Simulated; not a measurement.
**How Tc absorbs and reflects light**

What colour and refractive index does Tc have at this level of theory?

Method: DFT, PBE, plane-wave PAW, default files, scalar-relativistic, independent-particle optical response without local fields.

### Step 1. Set-up

It takes space group P6_3/mmc (No. 194, hexagonal). The conventional cell has a = 2.740 Å, b = 2.740 Å, c = 4.398 Å, α = 90.00°, β = 90.00°, γ = 120.00°. Nearest to Tc lie 12 Tc at 2.71 to 2.74 Å.

Structure file:

```cif
data_structure
_symmetry_space_group_name_H-M 'P6_3/mmc'
_symmetry_Int_Tables_number 194
_cell_length_a 2.7400
_cell_length_b 2.7400
_cell_length_c 4.3980
_cell_angle_alpha 90.000
_cell_angle_beta 90.000
_cell_angle_gamma 120.000
_cell_volume 28.59
loop_
_atom_site_label
_atom_site_type_symbol
_atom_site_symmetry_multiplicity
_atom_site_Wyckoff_symbol
_atom_site_fract_x
_atom_site_fract_y
_atom_site_fract_z
_atom_site_occupancy
Tc1 Tc 2 c 0.66667 0.33333 0.75000 1
```

### Step 2. Ground state and bands

First the ground state: is it a metal or has it a gap?

This step: DFT, PBE, plane-wave PAW, default files, scalar-relativistic, ground state.

Contents of input.yaml:

```yaml
crystal:
  lattice:
    - [2.74, 0.0, 0.0]
    - [-1.37, 2.3729096064, 0.0]
    - [0.0, 0.0, 4.398]
  atoms:
    - { symbol: Tc, position: [0.6666666667, 0.3333333333, 0.75] }
    - { symbol: Tc, position: [0.3333333333, 0.6666666667, 0.25] }
kpoints:
  mp_grid: { grid: [9, 9, 5] }
  band_path:
    path:
      - [[0.0, 0.0, 0.0], [0.5, 0.0, 0.0], [0.33333333, 0.33333333, 0.0], [0.0, 0.0, 0.0], [0.0, 0.0, 0.5], [0.5, 0.0, 0.5], [0.33333333, 0.33333333, 0.5], [0.0, 0.0, 0.5]]
      - [[0.5, 0.0, 0.5], [0.5, 0.0, 0.0]]
      - [[0.33333333, 0.33333333, 0.0], [0.33333333, 0.33333333, 0.5]]
    npoints: 6
scf:
  occupations: { method: fermi_dirac, width: 0.05 }
  n_extra_bands: 6
hamiltonian:
  xc: pbe
  pseudopotentials: { kind: paw }
output:
  forces: true
  stress: true
  populations: true
  write_bands: true
  write_density: true
  write_potential: true
  elf: true
  volumetric_format: npy
```

On the command line:

```console
$ dft run input.yaml --threads 4 --pin off --max-ram 8192MiB --backend cpu --events-out ev --progress --plain --runs-dir out
```

Numbers of over 12 decimals in the logs are rounded to 6 here.

The program printed:

```text
scf.n_extra_bands = 6 over 15 filled bands (N_el = 30.0): the run solves 21 bands
Engine: dft, aarch64-unknown-linux-gnu
Pseudopotentials: kind: paw
Pseudopotential: Tc, paw, valence charge 15, recommended cutoff 500 eV (normal), Tc.paw
Functional definition: PBE
  parameter kappa = 0.804
  parameter beta = 0.066725
  exchange = pbe_x(kappa = kappa, mu = beta*pi^2/3)
  correlation = pbe_c(beta = beta)
Crystal: 2 atoms, lattice volume = 28.595 Å³
Basis set: ecut = 500 eV, 713 PW (Γ), exchange–correlation on 40×40×72 points (8 copies of the dense FFT grid, shifted against one another)
Bands: 21, of which v1, the nominal top of the filled ones, is band 15 counted from 1 (14 counted from 0)
Symmetry: 24 space group operations
Space group: P63/mmc (ITA 194), of the structure as read, at distance tolerance 3.1e-5 Å
k-points: 36 of 405
Non-local potential: Tc, projectors of the file, l = 0: 3, l = 1: 3, l = 2: 2, l = 3: 2
PAW form: soft (Blöchl's): semilocal exchange-correlation on the pseudo side does not see the compensation charge
PAW one-centre angular grid: Tc, 590 points (default); XC on 64 Gauss nodes
Initial density: superposition of atomic densities (chi_scale 0.1, normalization cell)
Initial wavefunctions: pseudopotential atomic-orbital guess
Functional: x = pbe(κ = 0.804, μ = 0.219515), c = pbe(β = 0.066725)
SCF iter   1: F=—  HF=-10796.381367 eV  |F-HF|=—  |Δ(HF+E_count)|=         —  Δρ=5.54e-2  dr2=8.52e-1  ethr=3.10e-3  ⟨swp⟩=5.1  Hψ=3101  notcnv=0
preconditioner: auto → none  [metal: Δε(μ)=0.097 eV  Ē_g=7.502 eV  σ=0.050 eV  W_gap=0.44  n_scr=8 (ndim 8)  ℏωp=26.0 eV  f_vac=0.000  D(μ)=1.51/eV (n_scr^D=22)  sad-step TF]
SCF iter   2: F=—  HF=-10796.173933 eV  |F-HF|=—  |Δ(HF+E_count)|=   2.07e-1  Δρ=3.15e-2  dr2=2.73e-1  ethr=2.84e-3  ⟨swp⟩=2.0  Hψ=1206  notcnv=0  defer=28
SCF iter   3: F=—  HF=-10796.083791 eV  |F-HF|=—  |Δ(HF+E_count)|=   9.01e-2  Δρ=2.31e-3  dr2=6.75e-4  ethr=9.12e-4  ⟨swp⟩=3.0  Hψ=1448  notcnv=0  defer=29
SCF iter   4: F=—  HF=-10796.083912 eV  |F-HF|=—  |Δ(HF+E_count)|=   1.21e-4  Δρ=1.08e-4  dr2=2.62e-6  ethr=2.25e-6  ⟨swp⟩=2.1  Hψ=1059  notcnv=0  defer=28
SCF iter   5: F=—  HF=-10796.083911 eV  |F-HF|=—  |Δ(HF+E_count)|=   1.48e-6  Δρ=1.94e-5  dr2=3.70e-8  ethr=8.73e-9  ⟨swp⟩=2.4  Hψ=1161  notcnv=0  defer=28
SCF iter   6: F=-10796.083911 eV  HF=-10796.083911 eV  |F-HF|=1.86e-9  |Δ(HF+E_count)|=   2.51e-8  Δρ=5.19e-6  dr2=4.15e-9  ethr=1.23e-10  ⟨swp⟩=8.0  Hψ=4498  notcnv=0
SCF 1 converged in 6 iterations: F = -10796.083911 eV  dr2 = 4.15e-9
  greatest PAW one-centre occupation: 0.990 electrons in one spin orbital (limit 2), on the Tc atom at site 1 (counted from 0), in its partial waves of l = 0
NSCF: frozen V_eff on 57 k-points
SCF converged after 6 iterations
Free energy (F): -10796.083911 eV
Harris-Foulkes:  -10796.083911 eV  (|F-HF|=1.86e-9)
Internal energy: -10796.070153 eV  (E = F + TS)
E sigma→0 (E₀):  -10796.077032 eV
Entropy (-TS):   -0.013758 eV (-6.879 meV/atom)
Fermi energy:    22.465309 eV
--- Per-component energies (eV) ---
  E_band       = -96.259198
  E_kinetic    = 1247.794139
  E_local      = -2364.704100  (includes V_loc(G=0)·N_el)
  E_nonlocal   = 572.182702
  E_hartree    = 639.776251
  E_xc         = -479.341687
  E_vxc        = -590.399961  (∫ρ·V_xc dr)
  E_paw        = -6556.550438  (= ΣΔE_a)
  E_vpaw       = -240.683556  (= ΣTr[D̂ρ^β])
  E_aug_tail   = -0.000060  (compensation charges beyond the density's cutoff)
  E_ewald      = -3855.226960
  E_smearing   = -0.013758  (= −TS)
  E_closure    = 0.000000  (closes the sum)
  Σ components = -10796.083911   (vs F -10796.083911, Δ=0.00e0)
--- Forces (eV/Å), atoms counted from 1 ---
  atom   1  Tc    -0.00000000    -0.00000000     0.00000000
  atom   2  Tc     0.00000000     0.00000000     0.00000000
  max |Σ_I F_I| component: 3.47e-18 eV/Å
--- Stress (GPa, compression-positive) ---
        3.507199      -0.000000       0.000000
        0.000000       3.507199       0.000000
        0.000000       0.000000       2.699800
  P = ⅓ Tr σ = 3.2381 GPa (32.381 kbar)
--- Band table (eV; the first three rows and the last of 36) ---
  k-point 0: bands = [... 11 lower, 20.8378, 20.8840, 21.5550, 21.5550, 22.2564, 22.2564, 24.0501, 24.9143, ... 2 higher]
  k-point 1: bands = [... 11 lower, 20.6699, 20.6699, 21.3141, 21.3141, 22.7846, 22.7846, 22.8969, 24.9165, ... 2 higher]
  k-point 2: bands = [... 11 lower, 20.6111, 20.6111, 20.8737, 20.8737, 21.0291, 23.7786, 23.7786, 24.6052, ... 2 higher]
  k-point 35: bands = [... 11 lower, 19.3743, 20.6020, 20.6020, 22.1395, 22.6860, 24.9688, 24.9688, 31.5313, ... 2 higher]
--- Löwdin populations: 2 sites ---
  site symbol       q [e]
     0     Tc     14.8855
     1     Tc     14.8855
  spilling = 0.007633 (of n_electrons = 30.000000)
```

Run time: 1.4 s. Hardware: 4 threads of Arm Neoverse V1, shared host; peak memory 0.3 GiB; 3.4 s of CPU time.

This step gave:

```
free energy         : -10796.0839 eV
Fermi energy        : 22.47 eV
electrons           : 30
symmetry operations : 24
pressure            : 3.238 GPa
volume              : 28.59 Å³
gap on the path     : 0 eV
```

There are states at the Fermi level within the smearing, so the occupations stay smeared and the carriers get a Drude term. The cell is left with a pressure of 3.2 GPa, as it stands unrelaxed at this level.

Electronic bands along the path, in eV, zero at the Fermi level; # counts the bands kept:

```
    point     #4     #5     #6     #7     #8     #9   #10   #11
        Γ  -1.63  -1.58  -0.91  -0.91  -0.21  -0.21  1.58  2.45
  halfway  -2.73  -1.55  -1.25  -0.62   0.24   0.35  0.81  3.00
        M  -1.99  -1.24  -1.01  -0.59   2.86   3.23  3.29  5.24
  halfway  -2.15  -1.87  -1.45  -0.47   2.40   2.81  2.87  6.08
        K  -2.97  -1.98  -1.98  -0.12   2.22   2.22  2.61  7.91
  halfway  -3.39  -1.87  -1.48  -0.47   0.05   1.08  1.94  2.87
        Γ  -1.63  -1.58  -0.91  -0.91  -0.21  -0.21  1.58  2.45
  halfway  -1.84  -1.84  -1.26  -1.26  -0.06   0.55  0.55  2.42
        A  -1.98  -1.76  -1.76  -1.76  -1.76   1.78  1.78  1.78
  halfway  -3.18  -1.49  -1.49  -0.47  -0.47   1.74  1.74  2.80
        L  -3.78   0.05   0.05   1.34   1.34   3.12  3.12  4.29
  halfway  -3.35  -1.30  -1.30   0.62   0.62   2.73  2.73  6.62
        H  -3.36  -1.85  -1.85  -0.18  -0.18   2.52  2.52  9.28
  halfway  -2.83  -2.27  -2.27  -0.34  -0.34   2.33  2.33  3.15
        A  -1.98  -1.76  -1.76  -1.76  -1.76   1.78  1.78  1.78
jump to L  -3.78   0.05   0.05   1.34   1.34   3.12  3.12  4.29
  halfway  -3.38  -1.45  -0.50   1.59   2.02   3.00  3.24  4.02
        M  -1.99  -1.24  -1.01  -0.59   2.86   3.23  3.29  5.24
jump to K  -2.97  -1.98  -1.98  -0.12   2.22   2.22  2.61  7.91
  halfway  -2.96  -1.92  -1.92  -0.27   1.25   2.40  2.40  8.43
        H  -3.36  -1.85  -1.85  -0.18  -0.18   2.52  2.52  9.28
```

ELF in the ac plane at fractional y = 0.333, with atoms of Tc within 0.2 Å of it. It is the smooth field of the valence electrons, not physical close to the nuclei.

Values, 22 rows by 14 columns:
```
0.27 0.31 0.34 0.33 0.30 0.26 0.24 0.26 0.32 0.36 0.35 0.30 0.25 0.24
0.23 0.28 0.34 0.33 0.26 0.23 0.30 0.47 0.60 0.65 0.64 0.56 0.41 0.26
0.24 0.25 0.32 0.30 0.24 0.28 0.49 0.68 0.75 0.75 0.75 0.73 0.63 0.41
0.31 0.25 0.30 0.29 0.24 0.38 0.64 0.75 0.70 0.59 0.62 0.73 0.73 0.56
0.36 0.25 0.30 0.28 0.26 0.45 0.69 0.74 0.54 0.24 0.31 0.63 0.75 0.63
0.36 0.25 0.30 0.28 0.26 0.45 0.69 0.74 0.54 0.24 0.31 0.63 0.75 0.63
0.31 0.25 0.30 0.29 0.24 0.38 0.64 0.75 0.70 0.59 0.62 0.73 0.73 0.56
0.24 0.25 0.32 0.30 0.24 0.28 0.49 0.68 0.75 0.75 0.75 0.73 0.63 0.41
0.23 0.28 0.34 0.33 0.26 0.23 0.30 0.47 0.60 0.65 0.64 0.56 0.41 0.26
0.27 0.31 0.34 0.33 0.30 0.26 0.24 0.26 0.32 0.36 0.35 0.30 0.25 0.24
0.31 0.29 0.28 0.28 0.30 0.30 0.29 0.26 0.24 0.23 0.23 0.25 0.27 0.30
0.27 0.23 0.21 0.22 0.24 0.29 0.33 0.34 0.33 0.32 0.32 0.33 0.34 0.32
0.23 0.21 0.21 0.22 0.22 0.25 0.30 0.35 0.39 0.40 0.40 0.38 0.34 0.28
0.24 0.28 0.32 0.32 0.29 0.25 0.26 0.31 0.36 0.40 0.40 0.35 0.29 0.24
0.31 0.40 0.46 0.45 0.39 0.30 0.25 0.27 0.32 0.36 0.35 0.30 0.25 0.24
0.36 0.48 0.54 0.53 0.46 0.35 0.26 0.25 0.29 0.33 0.32 0.28 0.23 0.25
0.36 0.48 0.54 0.53 0.46 0.35 0.26 0.25 0.29 0.33 0.32 0.28 0.23 0.25
0.31 0.40 0.46 0.45 0.39 0.30 0.25 0.27 0.32 0.36 0.35 0.30 0.25 0.24
0.24 0.29 0.32 0.32 0.29 0.25 0.26 0.31 0.36 0.40 0.40 0.35 0.29 0.24
0.23 0.21 0.21 0.22 0.22 0.25 0.30 0.35 0.39 0.40 0.40 0.38 0.34 0.28
0.27 0.23 0.21 0.22 0.24 0.29 0.33 0.34 0.33 0.32 0.32 0.33 0.34 0.32
0.31 0.29 0.28 0.28 0.30 0.30 0.29 0.26 0.24 0.23 0.23 0.25 0.27 0.30
```
Atoms in or near the plane, at fractional coordinates: Tc at (0.67, 0.75).

Valence density in the ac plane at fractional y = 0.333, with atoms of Tc within 0.2 Å of it. It is the smooth field of the valence electrons, not physical close to the nuclei.

Values in e/Å³, 22 rows by 14 columns:
```
0.3 0.3 0.3 0.3 0.3 0.4 0.5 0.7 0.9 1.0 1.0 0.8 0.6 0.4
0.4 0.3 0.3 0.3 0.4 0.5 0.8 1.4 2.2 2.7 2.6 2.0 1.2 0.7
0.6 0.4 0.3 0.3 0.4 0.7 1.5 3.1 4.8 5.8 5.6 4.3 2.5 1.2
0.8 0.4 0.4 0.4 0.5 1.1 2.6 5.1 7.1 7.5 7.5 6.6 4.2 1.9
1.0 0.5 0.4 0.4 0.6 1.3 3.4 6.3 7.5 6.7 6.9 7.4 5.4 2.5
1.0 0.5 0.4 0.4 0.6 1.3 3.4 6.3 7.5 6.7 6.9 7.4 5.4 2.5
0.8 0.4 0.4 0.4 0.5 1.1 2.6 5.1 7.1 7.5 7.5 6.6 4.2 1.9
0.6 0.4 0.3 0.3 0.4 0.7 1.5 3.1 4.8 5.8 5.6 4.3 2.5 1.2
0.4 0.3 0.3 0.3 0.4 0.5 0.8 1.4 2.2 2.7 2.6 2.0 1.2 0.7
0.3 0.3 0.3 0.3 0.3 0.4 0.5 0.7 0.9 1.0 1.0 0.8 0.6 0.4
0.3 0.3 0.3 0.3 0.3 0.3 0.4 0.4 0.5 0.5 0.5 0.4 0.4 0.4
0.3 0.4 0.4 0.4 0.4 0.3 0.3 0.3 0.4 0.4 0.4 0.3 0.3 0.3
0.4 0.5 0.5 0.5 0.5 0.4 0.4 0.3 0.3 0.3 0.3 0.3 0.3 0.4
0.6 0.8 0.9 0.9 0.7 0.6 0.4 0.4 0.3 0.3 0.3 0.3 0.4 0.4
0.8 1.2 1.4 1.4 1.1 0.8 0.5 0.4 0.3 0.3 0.3 0.3 0.4 0.5
1.0 1.5 1.8 1.8 1.4 0.9 0.6 0.4 0.3 0.3 0.3 0.3 0.4 0.6
1.0 1.5 1.8 1.8 1.4 0.9 0.6 0.4 0.3 0.3 0.3 0.3 0.4 0.6
0.8 1.2 1.4 1.4 1.1 0.8 0.5 0.4 0.3 0.3 0.3 0.3 0.4 0.5
0.6 0.8 0.9 0.9 0.7 0.6 0.4 0.4 0.3 0.3 0.3 0.3 0.4 0.4
0.4 0.5 0.5 0.5 0.5 0.4 0.4 0.3 0.3 0.3 0.3 0.3 0.3 0.4
0.3 0.4 0.4 0.4 0.4 0.3 0.3 0.3 0.4 0.4 0.4 0.3 0.3 0.3
0.3 0.3 0.3 0.3 0.3 0.3 0.4 0.4 0.5 0.5 0.5 0.4 0.4 0.4
```
Atoms in or near the plane, at fractional coordinates: Tc at (0.67, 0.75).

(Continued in part 2 of 2.)

[Logs are printed without paths, hosts, clocks, repeated set-up lines and the standing remarks that a program may print on its own settings, such as how far it seeks lower states.]

[Hosts, paths, dates, database ids (printed as entryN), source tags and the programs' standing remarks are cut or masked in the printed files.]
